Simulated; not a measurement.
## Charge state +1 of O_N in GaN (F-43m)

How does the lattice of GaN (F-43m) respond to O_N at charge +1, and which states lie at the filling edge? The model is a cell of 54 host atoms with 1 N taken out and 1 O put in.

Main program and level: unnamed code; plane-wave PAW DFT, r2SCAN; relaxation of all atoms of a supercell at fixed charge in a uniform background; PAW set soft_1.

## Step 1: Set-up

The cell holds 54 atoms: 27 Ga, 26 N and 1 O. Cell: a = 9.542 Å, b = 9.542 Å, c = 9.542 Å, α = 60.0°, β = 60.0°, γ = 60.0°. It derives from GaN (space group F-43m). Nearest the centre at fractional (0.417, 0.417, 0.417): O28 at 0.00 Å, Ga29 at 1.95 Å, Ga45 at 1.95 Å, Ga33 at 1.95 Å, Ga27 at 1.95 Å, N46 at 3.18 Å, N34 at 3.18 Å, N16 at 3.18 Å. The cell carries charge +1.

Coordinates:

```xyz
54
Lattice="0.0000 6.7473 6.7473 6.7473 0.0000 6.7473 6.7473 6.7473 0.0000" Properties=species:S:1:pos:R:3 pbc="T T T"
Ga    0.0000    0.0000    0.0000
N     1.1245    1.1245    1.1245
Ga    2.2491    2.2491    0.0000
N     3.3736    3.3736    1.1245
Ga    4.4982    4.4982    0.0000
N     5.6227    5.6227    1.1245
Ga    2.2491    0.0000    2.2491
N     3.3736    1.1245    3.3736
Ga    4.4982    2.2491    2.2491
N     5.6227    3.3736    3.3736
Ga    6.7473    4.4982    2.2491
N     7.8718    5.6227    3.3736
Ga    4.4982    0.0000    4.4982
N     5.6227    1.1245    5.6227
Ga    6.7473    2.2491    4.4982
N     7.8718    3.3736    5.6227
Ga    8.9964    4.4982    4.4982
N    10.1209    5.6227    5.6227
Ga    0.0000    2.2491    2.2491
N     1.1245    3.3736    3.3736
Ga    2.2491    4.4982    2.2491
N     3.3736    5.6227    3.3736
Ga    4.4982    6.7473    2.2491
N     5.6227    7.8718    3.3736
Ga    2.2491    2.2491    4.4982
N     3.3736    3.3736    5.6227
Ga    4.4982    4.4982    4.4982
O     5.6227    5.6227    5.6227
Ga    6.7473    6.7473    4.4982
N     7.8718    7.8718    5.6227
Ga    4.4982    2.2491    6.7473
N     5.6227    3.3736    7.8718
Ga    6.7473    4.4982    6.7473
N     7.8718    5.6227    7.8718
Ga    8.9964    6.7473    6.7473
N    10.1209    7.8718    7.8718
Ga    0.0000    4.4982    4.4982
N     1.1245    5.6227    5.6227
Ga    2.2491    6.7473    4.4982
N     3.3736    7.8718    5.6227
Ga    4.4982    8.9964    4.4982
N     5.6227   10.1209    5.6227
Ga    2.2491    4.4982    6.7473
N     3.3736    5.6227    7.8718
Ga    4.4982    6.7473    6.7473
N     5.6227    7.8718    7.8718
Ga    6.7473    8.9964    6.7473
N     7.8718   10.1209    7.8718
Ga    4.4982    4.4982    8.9964
N     5.6227    5.6227   10.1209
Ga    6.7473    6.7473    8.9964
N     7.8718    7.8718   10.1209
Ga    8.9964    8.9964    8.9964
N    10.1209   10.1209   10.1209
```

The host's dielectric constants go in as inputs: 6.00 for the electrons alone, 10.56 with the ions, computed on the host (DFPT, PBEsol, on the r2SCAN cell), and a cell off the functional's own equilibrium shifts the ionic part.

The cell's shortest repeat is 9.5 Å.

## Step 2: Relaxation, r2SCAN

Each atom starts 0.05 Å or so off its site in a random direction: a symmetric start keeps its symmetry, and would miss off-centre moves and Jahn–Teller distortions. Forces are taken on a 2×2×2 shifted mesh. The cell holds 1 electron fewer than the neutral one, with a uniform background that keeps it neutral on the whole.

Contents of qp1.relax/input.yaml:

```yaml
crystal:
  lattice:
    - [0.0, 2.24909694, 2.24909694]
    - [2.24909694, 0.0, 2.24909694]
    - [2.24909694, 2.24909694, 0.0]
  atoms:
    - { symbol: Ga, position: [0.0, 0.0, 0.0] }
    - { symbol: "N", position: [0.25, 0.25, 0.25] }
  supercell: [3, 3, 3]
  defects: [{ substitution: { at: 27, symbol: O } }]
total_charge: 1
basis:
  ecutwfc: 500
  xc_grid: 2
hamiltonian:
  xc: r2scan
  pseudopotentials: { kind: paw, paw: { folder: soft_1 } }
kpoints:
  mp_grid: { grid: [2, 2, 2], shift: [0.5, 0.5, 0.5] }
scf:
  occupations: { method: fixed }
  max_iter: 100
output:
  forces: true
  charged_corrections:
    epsilon: 6.0
    static_epsilon: 10.56
    defect_position: [0.416667, 0.416667, 0.416667]
relax:
  f_tol: 0.02
  max_steps: 60
  random_displacement: { amplitude: 0.05, seed: 314 }
checkpoint:
  write: "../qp1.relax.run"
  compress: false
  write_wavefunctions: false
  write_every: 100000
```

Command:

```console
$ dft run input.yaml --threads 8 --pin off --max-ram 18841MiB --backend cpu --events-out ev --progress --plain --runs-dir out
```

Numbers of over 12 decimals in the logs are rounded to 6 here.

The log of the run:

```text
[... repeated set-up lines and file paths are left out, and long positions are rounded to six places ...]
Engine: dft, aarch64-unknown-linux-gnu
Pseudopotentials: kind: paw
Pseudopotential: Ga, paw, valence charge 13, recommended cutoff 500 eV (meta_gga), soft_1/Ga.paw
Pseudopotential: N, paw, valence charge 5, recommended cutoff 500 eV (meta_gga), soft_1/N.paw
Pseudopotential: O, paw, valence charge 6, recommended cutoff 500 eV (meta_gga), soft_1/O.paw
Functional definition: r2SCAN
  parameter k0 = 0.174
  parameter k1 = 0.065
  parameter a1 = 4.9479
  exchange = r2scan_x(k0 = k0, k1 = k1, a1 = a1)
  correlation = r2scan_c
Crystal: 54 atoms, lattice volume = 614.353 Å³
Basis set: ecut = 500 eV, 15593 PW (Γ), exchange–correlation on 144×144×144 points (8 copies of the dense FFT grid, shifted against one another)
Bands: 297, of which v1, the nominal top of the filled ones, is band 243 counted from 1 (242 counted from 0)
Symmetry: 1 space group operations
k-points: 4 of 8 (time reversal used)
Non-local potential: Ga, projectors of the file, l = 0: 2, l = 1: 2, l = 2: 3, l = 3: 1
Non-local potential: N, projectors of the file, l = 0: 2, l = 1: 2, l = 2: 1
Non-local potential: O, projectors of the file, l = 0: 2, l = 1: 2, l = 2: 1
PAW form: soft (Blöchl's): semilocal exchange-correlation on the pseudo side does not see the compensation charge
PAW frozen core: Ga, regenerated for the run's functional (the file was generated under x = pbe(κ = 0.804, μ = 0.219515), c = pbe(β = 0.066725))
PAW frozen core: N, regenerated for the run's functional (the file was generated under x = pbe(κ = 0.804, μ = 0.219515), c = pbe(β = 0.066725))
PAW frozen core: O, regenerated for the run's functional (the file was generated under x = pbe(κ = 0.804, μ = 0.219515), c = pbe(β = 0.066725))
PAW one-centre angular grid: Ga, 590 points (default); XC on 160 Gauss nodes
PAW one-centre angular grid: N, 302 points (default); XC on 160 Gauss nodes
PAW one-centre angular grid: O, 302 points (default); XC on 160 Gauss nodes
Initial density: superposition of atomic densities (chi_scale 0.1, normalization cell, long waves kept (reshape's long-wave potential 0.19 eV rms))
Initial wavefunctions: pseudopotential atomic-orbital guess
Functional: x = r2scan, c = r2scan; τ floored in thin density (d = 2e-4 eV/Å³)
SCF iter   1: F=—  HF=-112972.975240 eV  |F-HF|=—  |Δ(HF+E_count)|=         —  Δρ=1.25e-1  dr2=8.04e1  dr2_τ=7.78e0  ethr=3.10e-3  ⟨swp⟩=4.0  Hψ=3122  notcnv=0  defer=201
preconditioner: auto → Resta (q_TF=auto, 2.624 Å⁻¹)  ε∞=4.4  [insulator: Δε(μ)=3.172 eV  Ē_g=18.039 eV  n_scr=168 (ndim 8)  ℏωp=33.0 eV  f_vac=0.000  ε∞_Penn≈4.4]
SCF iter   2: F=—  HF=-112954.954119 eV  |F-HF|=—  |Δ(HF+E_count)|=    1.80e1  Δρ=5.47e-2  dr2=1.11e1  dr2_τ=1.21e0  ethr=3.10e-3  ⟨swp⟩=3.0  Hψ=2297  notcnv=0  defer=205
SCF iter   3: F=—  HF=-112955.241504 eV  |F-HF|=—  |Δ(HF+E_count)|=   2.87e-1  Δρ=2.05e-2  dr2=2.13e0  dr2_τ=1.56e-1  ethr=2.28e-3  ⟨swp⟩=2.0  Hψ=1974  notcnv=0  defer=204
SCF iter   4: F=—  HF=-112955.067526 eV  |F-HF|=—  |Δ(HF+E_count)|=   1.74e-1  Δρ=6.91e-3  dr2=2.34e-1  dr2_τ=3.11e-2  ethr=4.39e-4  ⟨swp⟩=3.0  Hψ=2056  notcnv=0  defer=208
SCF iter   5: F=—  HF=-112955.074652 eV  |F-HF|=—  |Δ(HF+E_count)|=   7.13e-3  Δρ=2.99e-3  dr2=3.16e-2  dr2_τ=2.30e-3  ethr=4.82e-5  ⟨swp⟩=3.0  Hψ=2281  notcnv=0  defer=208
SCF iter   6: F=—  HF=-112955.088258 eV  |F-HF|=—  |Δ(HF+E_count)|=   1.36e-2  Δρ=5.53e-4  dr2=1.83e-3  dr2_τ=5.47e-5  ethr=6.51e-6  ⟨swp⟩=2.0  Hψ=1969  notcnv=0  defer=208
SCF iter   7: F=—  HF=-112955.087915 eV  |F-HF|=—  |Δ(HF+E_count)|=   3.43e-4  Δρ=1.83e-4  dr2=1.79e-4  dr2_τ=7.49e-6  ethr=3.77e-7  ⟨swp⟩=2.0  Hψ=1969  notcnv=0  defer=208
SCF iter   8: F=—  HF=-112955.087920 eV  |F-HF|=—  |Δ(HF+E_count)|=   5.07e-6  Δρ=6.22e-5  dr2=1.76e-5  dr2_τ=9.93e-7  ethr=3.68e-8  ⟨swp⟩=2.0  Hψ=1961  notcnv=0  defer=208
SCF iter   9: F=-112955.087929 eV  HF=-112955.087935 eV  |F-HF|=5.55e-6  |Δ(HF+E_count)|=   1.45e-5  Δρ=3.36e-5  dr2=6.88e-6  dr2_τ=1.00e-6  ethr=2.06e-9  ⟨swp⟩=3.8  Hψ=3183  notcnv=0
SCF 1 converged in 9 iterations: F = -112955.087929 eV  dr2 = 6.88e-6
  greatest PAW one-centre occupation: 0.995 electrons in one spin orbital (limit 2), on the Ga atom at site 32 (counted from 0), in its partial waves of l = 2
relax step   1: F+E_penalty+E_count = -112955.08792908 eV  Δ(F+E_penalty+E_count) = +0.000e0 eV  max|allowed force component| = 1.821e0 eV/Å  Δτ_max = 0.0000 Å  (9 SCF iters, dr2 threshold 1.00e-5 eV, accepted)
[... the SCF cycles and remarks between the steps are left out from here to the last step ...]
relax step   2: F+E_penalty+E_count = -112956.16158136 eV  Δ(F+E_penalty+E_count) = -1.074e0 eV  max|allowed force component| = 9.363e-1 eV/Å  Δτ_max = 0.0729 Å  (6 SCF iters, dr2 threshold 1.00e-4 eV, accepted)
relax step   3: F+E_penalty+E_count = -112956.49193923 eV  Δ(F+E_penalty+E_count) = -3.304e-1 eV  max|allowed force component| = 1.749e-2 eV/Å  Δτ_max = 0.0390 Å  (6 SCF iters, dr2 threshold 5.48e-5 eV, accepted)
iter 1 solved again at ethr=4.13e-9 eV; its pass at ethr=3.10e-3 eV (dr2=2.00e-5 eV) is discarded
SCF iter   1: F=—  HF=-112956.491948 eV  |F-HF|=—  |Δ(HF+E_count)|=         —  Δρ=5.89e-5  dr2=2.01e-5  dr2_τ=1.50e-6  ethr=4.13e-9  ⟨swp⟩=1.0  Hψ=2639  notcnv=0  defer=207
SCF iter   2: F=—  HF=-112956.491946 eV  |F-HF|=—  |Δ(HF+E_count)|=   1.87e-6  Δρ=2.83e-5  dr2=5.45e-6  dr2_τ=2.81e-7  ethr=4.13e-9  ⟨swp⟩=2.0  Hψ=1961  notcnv=0  defer=208
SCF iter   3: F=—  HF=-112956.491946 eV  |F-HF|=—  |Δ(HF+E_count)|=   5.02e-7  Δρ=1.52e-5  dr2=1.61e-6  dr2_τ=5.13e-8  ethr=1.12e-9  ⟨swp⟩=3.0  Hψ=2034  notcnv=0  defer=208
SCF iter   4: F=-112956.491947 eV  HF=-112956.491947 eV  |F-HF|=3.14e-8  |Δ(HF+E_count)|=   3.56e-7  Δρ=3.11e-6  dr2=5.12e-8  dr2_τ=5.05e-9  ethr=2.06e-11  ⟨swp⟩=2.0  Hψ=4137  notcnv=0
SCF 4 converged in 4 iterations: F = -112956.491947 eV  dr2 = 5.12e-8
relax step   4: F+E_penalty+E_count = -112956.49194659 eV  Δ(F+E_penalty+E_count) = -7.360e-6 eV  max|allowed force component| = 1.846e-2 eV/Å  Δτ_max = 0.0000 Å  (4 SCF iters, accepted)
NSCF: frozen V_eff on 4 k-points
the band table was solved once a step of the walk had ended and its energy, with any forces and stress, was formed, with the checks that follow a solve (4663 applications of the Hamiltonian). They found nothing against the state; [...]
iter 1 solved again at ethr=1.05e-11 eV; its pass at ethr=3.10e-3 eV (dr2=5.12e-8 eV) is discarded
SCF iter   1: F=—  HF=-112956.491947 eV  |F-HF|=—  |Δ(HF+E_count)|=         —  Δρ=3.11e-6  dr2=5.12e-8  dr2_τ=5.06e-9  ethr=1.05e-11  ⟨swp⟩=1.0  Hψ=3304  notcnv=0
SCF iter   2: F=-112956.491947 eV  HF=-112956.491947 eV  |F-HF|=3.10e-9  |Δ(HF+E_count)|=   6.65e-9  Δρ=1.51e-6  dr2=1.35e-8  dr2_τ=6.57e-10  ethr=1.05e-11  ⟨swp⟩=3.2  Hψ=3145  notcnv=0
SCF 5 converged in 2 iterations: F = -112956.491947 eV  dr2 = 1.35e-8
NSCF: frozen V_eff on 4 k-points
the band table was solved once a step of the walk had ended and its energy, with any forces and stress, was formed, with the checks that follow a solve (3598 applications of the Hamiltonian). They found nothing against the state; [...]
SCF converged after 2 iterations
Free energy (F): -112956.491947 eV
Harris-Foulkes:  -112956.491947 eV  (|F-HF|=3.10e-9)
Internal energy: -112956.491947 eV  (E = F + TS)
E sigma→0 (E₀):  -112956.491947 eV
Fermi energy:    9.333955 eV
--- Per-component energies (eV) ---
  E_band       = -431.808175
  E_kinetic    = 6518.783887
  E_local      = -38280.014803  (includes V_loc(G=0)·N_el)
  E_nonlocal   = -1415.991483
  E_hartree    = 24277.302317
  E_xc         = -3129.613955
  E_vxc        = -3784.507570  (∫ρ·V_xc dr)
  E_paw        = -57853.185029  (= ΣΔE_a)
  E_vpaw       = -12231.695888  (= ΣTr[D̂ρ^β])
  E_aug_tail   = 0.000707  (compensation charges beyond the density's cutoff)
  E_vtau       = 207.011837  (kinetic-family band-sum trace: ∫τ·v_τ [+ j·A + Jᵃ·Aᵃ] dr)
  E_ewald      = -43055.340196
  E_core_change = -18.433390  (= ΣΔE_core)
  E_smearing   = -0.000000  (= −TS)
  E_closure    = -0.000000  (closes the sum)
  E_deformation_potential = 18.069156  (in the stress; not in F)
  Σ components = -112956.491947   (vs F -112956.491947, Δ=0.00e0)
--- Forces (eV/Å), atoms counted from 1 ---
  atom   1  Ga    -0.00213329     0.00148620    -0.00653744
  atom   2  N      0.00008485     0.00047104     0.00322063
  [... 9 atoms left out ...]
  atom  12  N     -0.00393240    -0.00059755     0.00185908
  [... 3 atoms left out ...]
  atom  16  N     -0.00726307     0.00088418     0.00404108
  [... 10 atoms left out ...]
  atom  27  Ga    -0.00052540    -0.00055419    -0.00224270
  atom  28  O     -0.01059322    -0.00479221     0.01181590
  atom  29  Ga     0.01840538     0.01034346    -0.00964884
  atom  30  N     -0.00066978    -0.00129220    -0.00423384
  [... 2 atoms left out ...]
  atom  33  Ga     0.00255135     0.00029519    -0.00316144
  atom  34  N     -0.00015406     0.00086071     0.00056803
  [... 10 atoms left out ...]
  atom  45  Ga     0.00348369    -0.00634769    -0.00374554
  atom  46  N      0.00208887    -0.00072475     0.00180058
  [... 8 atoms left out ...]
  max |Σ_I F_I| component: 7.31e-3 eV/Å
--- Charged-cell corrections in eV (Makov–Payne, q = +1.000 e, ε = 10.560) ---
  F (periodic)     = -112956.491947  (uncorrected; the corrections below are reported, never added to it)
  E_corr1          = +0.231646  (monopole, q²α_M/2εL)
  F Makov-Payne    = -112956.260301  (F + E_corr1; no measured alignment; for a localised charge, not one spread in a band: unchecked)
  no potential alignment in this run, which stands beside a crystal: run the host's input off dft write-host-input, and read the two finished runs by dft place-levels (neither reads a slab, a wire or a sheet, whose cell leaves a vacuum)
--- Band table (eV) ---
  k-point 0: bands = ["-10.7847", "-7.2223", "-6.7817", "-6.6218", [... 289 left out ...] "18.6205", "18.8383", "18.9760", "20.0586"]
  k-point 1: bands = ["-10.7845", "-7.0470", "-6.8987", "-6.7556", [... 289 left out ...] "18.4846", "18.4987", "19.1489", "19.3185"]
  [... further k-points left out ...]
--- Relaxed structure (4 steps of the walk, 4 accepted, 0 SCFs on fresh bases) ---
  F+E_penalty+E_count = -112956.49194659 eV   max|allowed force component| = 1.846e-2 eV/Å
  atoms:
    - { symbol: Ga, position: [-0.001218, 0.000331, -0.000300] }
    - { symbol: N, position: [0.082212, 0.083707, 0.083230] }
    [... 9 atoms left out ...]
    - { symbol: N, position: [0.082820, 0.417425, 0.748678] }
    [... 3 atoms left out ...]
    - { symbol: N, position: [0.082659, 0.749095, 0.417084] }
    [... 10 atoms left out ...]
    - { symbol: Ga, position: [0.328838, 0.330232, 0.329714] }
    - { symbol: O, position: [0.415556, 0.417001, 0.416718] }
    - { symbol: Ga, position: [0.328984, 0.330198, 0.676829] }
    - { symbol: N, position: [0.416170, 0.417466, 0.748549] }
    [... 2 atoms left out ...]
    - { symbol: Ga, position: [0.328758, 0.677596, 0.329758] }
    - { symbol: N, position: [0.416043, 0.749117, 0.417033] }
    [... 10 atoms left out ...]
    - { symbol: Ga, position: [0.676261, 0.330159, 0.329799] }
    - { symbol: N, position: [0.747720, 0.417484, 0.417058] }
    [... 8 atoms left out ...]
```

It took 2.1 min on 8 threads of Arm Neoverse V2, shared host; peak memory 4.8 GiB.

Relaxation path:

```
step  energy less that of the first step (eV)  largest force component (eV/Å)
   1                                   0.0000                          1.8214
   2                                  -1.0737                          0.9363
   3                                  -1.4040                          0.0175
   4                                  -1.4040                          0.0185
```

The atoms that moved most (Å, from the sites as typed, ahead of the random displacement, the mean shift of all atoms taken out):

```
atom      dx      dy      dz  length
Ga45  -0.047   0.048   0.048   0.083
Ga33   0.048  -0.048   0.047   0.082
Ga27  -0.047  -0.047  -0.047   0.082
Ga29   0.045   0.047  -0.046   0.080
Ga41   0.001   0.011   0.001   0.012
Ga47  -0.001   0.011  -0.001   0.011
Ga15  -0.001  -0.011   0.000   0.011
Ga31   0.002  -0.011  -0.001   0.011
```

The largest force component ends at 0.0185 eV/Å, within the tolerance of 0.02 eV/Å. The energy fell by 1.40 eV, counted from the randomly displaced start.

Neighbours of O28 at the end:

```
atom  distance (Å)
Ga29         2.027
Ga27         2.029
Ga33         2.030
Ga45         2.031
 N12         3.171
 N30         3.172
 N10         3.172
 N24         3.172
 N22         3.172
 N44         3.173
 N16         3.173
 N40         3.173
 N34         3.173
 N32         3.173
 N26         3.173
 N46         3.173
```

## Step 3: What came out

| Property | Result |
| --- | --- |
| charge | +1 |
| total moment | none, the run has no spin polarisation |
| energy gained in the first finished relaxation of this state as set up | 1.40 eV, from the randomly displaced start |
| largest displacement from the ideal sites | 0.08 Å |
| neighbours of O28 | Ga 2.03, Ga 2.03, Ga 2.03, Ga 2.03, N 3.17, N 3.17, N 3.17, N 3.17, N 3.17, N 3.17, N 3.17, N 3.17, N 3.17, N 3.17 Å |
| move of O28 off its site | 0.00 Å |

At charge +1 the cell relaxes by 1.40 eV from its start (a figure that depends in part on that start) in its first finished relaxation; after the last one (r2SCAN) atoms stand up to 0.08 Å from the ideal sites. The energy fell by 1.404 eV from the randomly displaced start; against the sites as typed, Ga45 ends farthest off, by 0.08 Å, once the mean shift is taken out. The character of the states at the filling edge was not obtained, because no run with that analysis finished for this charge. Limits: r2SCAN makes the gap too small and tends to spread out bound carriers.

[Logs are printed without paths, hosts, clocks, repeated set-up lines and the standing remarks that a program may print on its own settings, such as how far it seeks lower states.]

[Hosts, paths, dates, database ids (printed as entryN), source tags and the programs' standing remarks are cut or masked in the printed files.]

[A defect's name tells the site on which it was built; relaxed atoms can leave that site.]

[For some hosts the program warned that the k-mesh of the response run may be too coarse for force constants and the static dielectric constant; such warnings are not shown here.]
